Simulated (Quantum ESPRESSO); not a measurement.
# Band extrema and thermoelectric coefficients of KCuBr2 (invented, CuAu-ordered zincblende type), part 2 of 8

How do electrons and holes move in KCuBr2 (invented, CuAu-ordered zincblende type)? Find the band edges, their curvature and the transport coefficients against doping.

Quantum ESPRESSO 7.5; DFT PBEsol, scalar-relativistic, plane waves, GBRV ultrasoft pseudopotentials.

So far, gap on the ground-state mesh (eV): step 2 (a first look on a coarse mesh) 1.09.

### 3. Relaxation

Band edges move by tens of meV for each per cent of volume, so cell and ions are relaxed before anything is read from the bands.

The input, relax.in:

```
 &control
    calculation='vc-relax',
    prefix='x',
    outdir='./tmp',
    pseudo_dir='./pseudo',
    tprnfor=.true.,
    tstress=.true.,
    forc_conv_thr=2.0d-05,
    etot_conv_thr=1.0d-07,
    nstep=40,
 /
 &system
    ibrav=0,
    nat=4,
    ntyp=3,
    ecutwfc=45.0,
    ecutrho=270.0,
    occupations='fixed',
    nbnd=23,
 /
 &electrons
    conv_thr=1.0d-11,
    mixing_beta=0.7,
    electron_maxstep=100,
 /
 &ions
 /
 &cell
    press_conv_thr=0.1,
 /
ATOMIC_SPECIES
 K      39.0983  K.upf
 Cu     63.5460  Cu.upf
 Br     79.9040  Br.upf
CELL_PARAMETERS angstrom
     4.678530000    0.000000000    0.000000000
     0.000000000    4.678530000    0.000000000
     0.000000000    0.000000000    6.616430000
ATOMIC_POSITIONS crystal
 K      0.000000000   0.000000000   0.000000000
 Cu     0.500000000   0.500000000   0.500000000
 Br     0.000000000   0.500000000   0.250000000
 Br     0.500000000   0.000000000   0.750000000
K_POINTS automatic
 6 6 4 0 0 0
```

The run is started by

```console
OMP_NUM_THREADS=1 mpirun -n 4 pw.x -nk 4 -in relax.in > relax.out
```

The log of the run:

```text
[banner, memory and clock lines left out]
Program PWSCF v.7.5

     Message from routine setup:
     using ibrav=0 with symmetry is DISCOURAGED, use correct ibrav instead

     G-vector sticks info

     bravais-lattice index     =            0
     lattice parameter (alat)  =       8.8411  a.u.
     unit-cell volume          =     977.3253 (a.u.)^3
     number of atoms/cell      =            4
     number of atomic types    =            3
     number of electrons       =        42.00
     number of Kohn-Sham states=           23
     kinetic-energy cutoff     =      45.0000  Ry
     charge density cutoff     =     270.0000  Ry
     scf convergence threshold =      1.0E-11
     mixing beta               =       0.7000
     number of iterations used =            8  plain     mixing
     energy convergence thresh.=      1.0E-07
     force convergence thresh. =      2.0E-05
     press convergence thresh. =      1.0E-01
     Exchange-correlation= SLA  PW   PSX  PSC
                           (   1   4  10   8   0   0   0)
     nstep                     =           40

     celldm(1)=   8.841140  celldm(2)=   0.000000  celldm(3)=   0.000000
     celldm(4)=   0.000000  celldm(5)=   0.000000  celldm(6)=   0.000000

     crystal axes: (cart. coord. in units of alat)
               a(1) = (   1.000000   0.000000   0.000000 )
               a(2) = (   0.000000   1.000000   0.000000 )
               a(3) = (   0.000000   0.000000   1.414211 )

     reciprocal axes: (cart. coord. in units 2 pi/alat)
               b(1) = (  1.000000  0.000000  0.000000 )
               b(2) = (  0.000000  1.000000  0.000000 )
               b(3) = (  0.000000  0.000000  0.707108 )

     PseudoPot. # 1 for K  read from file:
     ./pseudo/K.upf
     Pseudo is Ultrasoft + core correction, Zval =  9.0
     Using radial grid of  841 points,  6 beta functions with:
                l(1) =   0
                l(2) =   0
                l(3) =   1
                l(4) =   1
                l(5) =   2
                l(6) =   2
     Q(r) pseudized with  6 coefficients,  rinner =    1.500   1.500   1.500
                                                       1.500   1.500

     PseudoPot. # 2 for Cu read from file:
     ./pseudo/Cu.upf
     Pseudo is Ultrasoft + core correction, Zval = 19.0
     Using radial grid of  867 points,  6 beta functions with:
                l(1) =   0
                l(2) =   0
                l(3) =   1
                l(4) =   1
                l(5) =   2
                l(6) =   2
     Q(r) pseudized with  8 coefficients,  rinner =    1.150   1.150   1.150
                                                       1.150   1.150

     PseudoPot. # 3 for Br read from file:
     ./pseudo/Br.upf
     Pseudo is Ultrasoft + core correction, Zval =  7.0
     Using radial grid of  879 points,  6 beta functions with:
                l(1) =   0
                l(2) =   0
                l(3) =   1
                l(4) =   1
[...]
Q(r) pseudized with  8 coefficients,  rinner =    1.200   1.200   1.200
                                                       1.200   1.200

     atomic species   valence    mass     pseudopotential
     K                 9.00    39.09830     K ( 1.00)
     Cu               19.00    63.54600     Cu( 1.00)
     Br                7.00    79.90400     Br( 1.00)

      8 Sym. Ops. (no inversion) found

   Cartesian axes

     site n.     atom                  positions (alat units)
         1        K      tau(   1) = (   0.0000000   0.0000000   0.0000000  )
         2        Cu     tau(   2) = (   0.5000000   0.5000000   0.7071057  )
         3        Br     tau(   3) = (   0.0000000   0.5000000   0.3535528  )
         4        Br     tau(   4) = (   0.5000000   0.0000000   1.0606585  )

     number of k points=    30
                       cart. coord. in units 2pi/alat
        k(    1) = (   0.0000000   0.0000000   0.0000000), wk =   0.0138889
        k(    2) = (   0.0000000   0.0000000   0.1767770), wk =   0.0277778
        k(    3) = (   0.0000000   0.0000000  -0.3535540), wk =   0.0138889
        k(    4) = (   0.0000000   0.1666667   0.0000000), wk =   0.0555556
        k(    5) = (   0.0000000   0.1666667   0.1767770), wk =   0.1111111
        k(    6) = (   0.0000000   0.1666667  -0.3535540), wk =   0.0555556
        k(    7) = (   0.0000000   0.3333333   0.0000000), wk =   0.0555556
        k(    8) = (   0.0000000   0.3333333   0.1767770), wk =   0.1111111
        k(    9) = (   0.0000000   0.3333333  -0.3535540), wk =   0.0555556
        k(   10) = (   0.0000000  -0.5000000   0.0000000), wk =   0.0277778
        k(   11) = (   0.0000000  -0.5000000   0.1767770), wk =   0.0555556
        k(   12) = (   0.0000000  -0.5000000  -0.3535540), wk =   0.0277778
        k(   13) = (   0.1666667   0.1666667   0.0000000), wk =   0.0555556
        k(   14) = (   0.1666667   0.1666667   0.1767770), wk =   0.1111111
        k(   15) = (   0.1666667   0.1666667  -0.3535540), wk =   0.0555556
        k(   16) = (   0.1666667   0.3333333   0.0000000), wk =   0.1111111
[...]
Dense  grid:    73285 G-vectors     FFT dimensions: (  48,  48,  72)

     Smooth grid:    39793 G-vectors     FFT dimensions: (  40,  40,  54)

     Check: negative core charge=   -0.000001

     Initial potential from superposition of free atoms

     starting charge      40.4963, renormalised to      42.0000
     Starting wfcs are   29 randomized atomic wfcs

     per-process dynamical memory:    71.9 Mb

     Self-consistent Calculation

     iteration #  1     ecut=    45.00 Ry     beta= 0.70
     Davidson diagonalization with overlap
     ethr =  1.00E-02,  avg # of iterations =  3.0

     Threshold (ethr) on eigenvalues was too large:
     Diagonalizing with lowered threshold

     Davidson diagonalization with overlap
     ethr =  4.86E-04,  avg # of iterations =  6.1

     total energy              =    -541.39840962 Ry
     estimated scf accuracy    <       0.43304936 Ry

     iteration #  2     ecut=    45.00 Ry     beta= 0.70
     Davidson diagonalization with overlap
     ethr =  1.03E-03,  avg # of iterations =  4.4

     total energy              =    -541.45081243 Ry
     estimated scf accuracy    <       0.82315529 Ry

     iteration #  3     ecut=    45.00 Ry     beta= 0.70
     Davidson diagonalization with overlap
     ethr =  1.03E-03,  avg # of iterations =  4.0

     total energy              =    -541.60407040 Ry
     estimated scf accuracy    <       0.01211409 Ry

     iteration #  4     ecut=    45.00 Ry     beta= 0.70
     Davidson diagonalization with overlap
[...]
k(   25) = (   0.3600803  -0.5401205   0.0000000), wk =   0.0555556
        k(   26) = (   0.3600803  -0.5401205   0.1730811), wk =   0.1111111
        k(   27) = (   0.3600803  -0.5401205  -0.3461621), wk =   0.0555556
        k(   28) = (  -0.5401205  -0.5401205   0.0000000), wk =   0.0138889
        k(   29) = (  -0.5401205  -0.5401205   0.1730811), wk =   0.0277778
        k(   30) = (  -0.5401205  -0.5401205  -0.3461621), wk =   0.0138889

     Dense  grid:    64091 G-vectors     FFT dimensions: (  45,  45,  72)

     Smooth grid:    34939 G-vectors     FFT dimensions: (  36,  36,  60)

     Initial potential from superposition of free atoms

     starting charge      40.4963, renormalised to      42.0000
     Starting wfcs are   29 randomized atomic wfcs

     per-process dynamical memory:    65.4 Mb

     Self-consistent Calculation

[...]
c_bands:  1 eigenvalues not converged
     c_bands:  5 eigenvalues not converged
     c_bands:  4 eigenvalues not converged
     c_bands:  3 eigenvalues not converged
     c_bands:  2 eigenvalues not converged
     c_bands:  3 eigenvalues not converged
     c_bands:  2 eigenvalues not converged
     c_bands:  5 eigenvalues not converged
[...]
total energy              =    -541.70816139 Ry
[...]
iteration # 17     ecut=    45.00 Ry     beta= 0.70
     Davidson diagonalization with overlap
     ethr =  6.43E-12,  avg # of iterations =  4.8

     total energy              =    -541.70816140 Ry
     estimated scf accuracy    <          2.0E-10 Ry

     iteration # 18     ecut=    45.00 Ry     beta= 0.70
     Davidson diagonalization with overlap
     ethr =  4.78E-13,  avg # of iterations = 10.6

     total energy              =    -541.70816140 Ry
     estimated scf accuracy    <          2.9E-10 Ry

     iteration # 19     ecut=    45.00 Ry     beta= 0.70
     Davidson diagonalization with overlap
     ethr =  4.78E-13,  avg # of iterations =  2.0

     total energy              =    -541.70816140 Ry
     estimated scf accuracy    <          6.2E-11 Ry

     iteration # 20     ecut=    45.00 Ry     beta= 0.70
     Davidson diagonalization with overlap
     ethr =  1.46E-13,  avg # of iterations =  5.3

     total energy              =    -541.70816140 Ry
     estimated scf accuracy    <          5.7E-12 Ry

     iteration # 21     ecut=    45.00 Ry     beta= 0.70
     Davidson diagonalization with overlap
     ethr =  1.00E-13,  avg # of iterations =  2.6

     total energy              =    -541.70816140 Ry
     estimated scf accuracy    <          2.8E-12 Ry

     iteration # 22     ecut=    45.00 Ry     beta= 0.70
     Davidson diagonalization with overlap
     ethr =  1.00E-13,  avg # of iterations =  1.0

     total energy              =    -541.70816140 Ry
     estimated scf accuracy    <          7.9E-13 Ry

     iteration # 23     ecut=    45.00 Ry     beta= 0.70
     Davidson diagonalization with overlap
     ethr =  1.00E-13,  avg # of iterations =  1.0

     total energy              =    -541.70816140 Ry
     estimated scf accuracy    <          3.0E-13 Ry

     iteration # 24     ecut=    45.00 Ry     beta= 0.70
     Davidson diagonalization with overlap
     ethr =  1.00E-13,  avg # of iterations =  1.0

     End of self-consistent calculation

[...]
k = 0.0000 0.0000-0.3462 (  4372 PWs)   bands (ev):

[...]
k = 0.0000 0.1800-0.3462 (  4350 PWs)   bands (ev):

[...]
k = 0.0000 0.3601 0.0000 (  4356 PWs)   bands (ev):

[...]
k = 0.0000 0.3601 0.1731 (  4356 PWs)   bands (ev):

[...]
k = 0.0000 0.3601-0.3462 (  4364 PWs)   bands (ev):

[...]
k =-0.0000-0.5401 0.0000 (  4346 PWs)   bands (ev):

[...]
k =-0.0000-0.5401 0.1731 (  4346 PWs)   bands (ev):

[...]
k =-0.0000-0.5401-0.3462 (  4376 PWs)   bands (ev):

[...]
k = 0.1800 0.1800 0.0000 (  4363 PWs)   bands (ev):

[...]
k = 0.1800 0.1800 0.1731 (  4362 PWs)   bands (ev):

[...]
k = 0.1800 0.1800-0.3462 (  4344 PWs)   bands (ev):

[...]
k = 0.1800 0.3601 0.0000 (  4349 PWs)   bands (ev):

[...]
k = 0.1800 0.3601 0.1731 (  4361 PWs)   bands (ev):

[...]
k = 0.1800 0.3601-0.3462 (  4362 PWs)   bands (ev):

[...]
k = 0.1800-0.5401 0.0000 (  4344 PWs)   bands (ev):

[...]
k = 0.1800-0.5401 0.1731 (  4358 PWs)   bands (ev):

[...]
k = 0.1800-0.5401-0.3462 (  4360 PWs)   bands (ev):

[...]
k = 0.3601 0.3601 0.0000 (  4362 PWs)   bands (ev):

[...]
k = 0.3601 0.3601 0.1731 (  4358 PWs)   bands (ev):

[...]
2.7986   2.9646   2.9720   3.3021   3.4566   7.5498   8.3866

          k = 0.3601 0.3601-0.3462 (  4336 PWs)   bands (ev):

[...]
2.8033   2.9659   2.9673   3.3290   3.4384   7.9327   8.3502

          k = 0.3601-0.5401 0.0000 (  4380 PWs)   bands (ev):

[...]
2.7784   2.8373   2.9353   3.2655   3.3873   7.5258   7.9546

          k = 0.3601-0.5401 0.1731 (  4370 PWs)   bands (ev):

[...]
2.7825   2.8348   2.9329   3.2946   3.3606   7.7132   8.1710

          k = 0.3601-0.5401-0.3462 (  4360 PWs)   bands (ev):

  -106.4639 -64.0928 -64.0403 -64.0403 -26.2253 -11.1339 -11.1189  -9.8213
    -9.7825  -9.7105  -1.2944  -0.0654   0.0940   0.6444   0.7081   1.3173
     2.7869   2.8326   2.9303   3.3213   3.3347   8.0747   8.3770

          k =-0.5401-0.5401 0.0000 (  4384 PWs)   bands (ev):

  -106.4639 -64.0928 -64.0403 -64.0403 -26.2241 -11.1127 -11.1127  -9.7724
    -9.7724  -9.7724  -1.4484  -0.0968   0.0093   0.7131   0.7131   1.5203
     2.7713   2.7842   2.7842   3.2731   3.2844   7.4657   7.9320

          k =-0.5401-0.5401 0.1731 (  4372 PWs)   bands (ev):

  -106.4639 -64.0928 -64.0403 -64.0403 -26.2241 -11.1112 -11.1112  -9.7749
    -9.7749  -9.7733  -1.4254  -0.0292  -0.0092   0.7177   0.7177   1.3781
     2.7772   2.7835   2.7835   3.2327   3.3157   7.8045   8.0418

          k =-0.5401-0.5401-0.3462 (  4328 PWs)   bands (ev):

  -106.4638 -64.0928 -64.0403 -64.0403 -26.2241 -11.1097 -11.1097  -9.7773
    -9.7773  -9.7739  -1.4012  -0.0688   0.0970   0.7222   0.7222   1.2208
     2.7830   2.7830   2.7838   3.1939   3.3439   8.1701   8.1701

     highest occupied, lowest unoccupied level (ev):     3.8247    5.0803

!    total energy              =    -541.70816140 Ry
     estimated scf accuracy    <          4.9E-14 Ry

     The total energy is the sum of the following terms:
     one-electron contribution =    -516.53994205 Ry
     hartree contribution      =     270.31853608 Ry
     xc contribution           =     -86.83921731 Ry
     ewald contribution        =    -208.64753811 Ry

     convergence has been achieved in  24 iterations

     Forces acting on atoms (cartesian axes, Ry/au):

     atom    1 type  1   force =     0.00000000    0.00000000    0.00000000
     atom    2 type  2   force =     0.00000000    0.00000000    0.00000000
     atom    3 type  3   force =     0.00000000    0.00000000   -0.00001543
     atom    4 type  3   force =     0.00000000    0.00000000    0.00001543

     Total force =     0.000022     Total SCF correction =     0.000000

     Computing stress (Cartesian axis) and pressure

          total   stress  (Ry/bohr**3)                   (kbar)     P=       -0.43
  -0.00000428  -0.00000000   0.00000000           -0.63       -0.00        0.00
  -0.00000000  -0.00000428   0.00000000           -0.00       -0.63        0.00
   0.00000000   0.00000000  -0.00000012            0.00        0.00       -0.02

     XML data file, charge density, pseudopotentials, collected wavefunctions
```

Elapsed: 17 min, on 4 MPI ranks of Arm Neoverse V2, shared host; peak memory 0.16 GiB.

Relaxation path (22 of 25):

| step | energy less that of the first step (eV) | largest force (eV/Å) | volume (Å³) |
| --- | --- | --- | --- |
| 1 | 0.0000 | 1.7968 | 144.82 |
| 2 | -0.1338 | 1.7078 | 144.15 |
| 3 | -0.3240 | 1.5718 | 143.00 |
| 4 | -0.5854 | 1.3575 | 140.93 |
| 6 | -1.2081 | 0.2986 | 131.69 |
| 7 | -1.2367 | 0.1263 | 128.51 |
| 8 | -1.2393 | 0.0274 | 129.06 |
| 9 | -1.2398 | 0.0219 | 128.93 |
| 10 | -1.2403 | 0.0178 | 128.77 |
| 11 | -1.2410 | 0.0141 | 128.53 |
| 12 | -1.2420 | 0.0090 | 128.19 |
| 14 | -1.2444 | 0.0087 | 127.01 |
| 15 | -1.2455 | 0.0230 | 126.07 |
| 16 | -1.2460 | 0.0254 | 125.81 |
| 17 | -1.2469 | 0.0267 | 125.61 |
| 18 | -1.2483 | 0.0265 | 125.48 |
| 19 | -1.2502 | 0.0254 | 125.43 |
| 20 | -1.2526 | 0.0205 | 125.53 |
| 22 | -1.2545 | 0.0010 | 126.36 |
| 23 | -1.2546 | 0.0009 | 126.75 |
| 24 | -1.2546 | 0.0001 | 126.76 |
| 25 | -1.2369 | 0.0004 | 126.76 |

| conventional cell, symmetrised | before | after | change |
| --- | --- | --- | --- |
| a (Å) | 4.679 | 4.331 | -7.4 % |
| b (Å) | 4.679 | 4.331 | -7.4 % |
| c (Å) | 6.616 | 6.758 | +2.1 % |
| volume (Å³/atom) | 36.21 | 31.69 | -12.5 % |

The atoms that moved most (Å, as changes of fractional coordinates times the final cell):

| atom | dx | dy | dz | length |
| --- | --- | --- | --- | --- |
| Br3 | 0.000 | 0.000 | 0.515 | 0.515 |
| Br4 | 0.000 | 0.000 | -0.515 | 0.515 |

Numbers from this step:

- free energy: -7370.3150 eV
- energy per atom: -1842.5788 eV
- volume per atom: 31.69 Å³
- pressure: -0.04267 GPa
- gap on the ground-state mesh: 1.256 eV

The relaxation ends with a largest force of 4.0e-4 eV/Å.

(Continued in part 3 of 8.)

[Launcher and loader lines and one remark on files are left out of these logs.]

[Logs are printed without paths, hosts, clocks, repeated set-up lines and the standing remarks that a program may print on its own settings, such as how far it seeks lower states.]

[Hosts, paths, dates, database ids (printed as entryN), source tags and the programs' standing remarks are cut or masked in the printed files.]
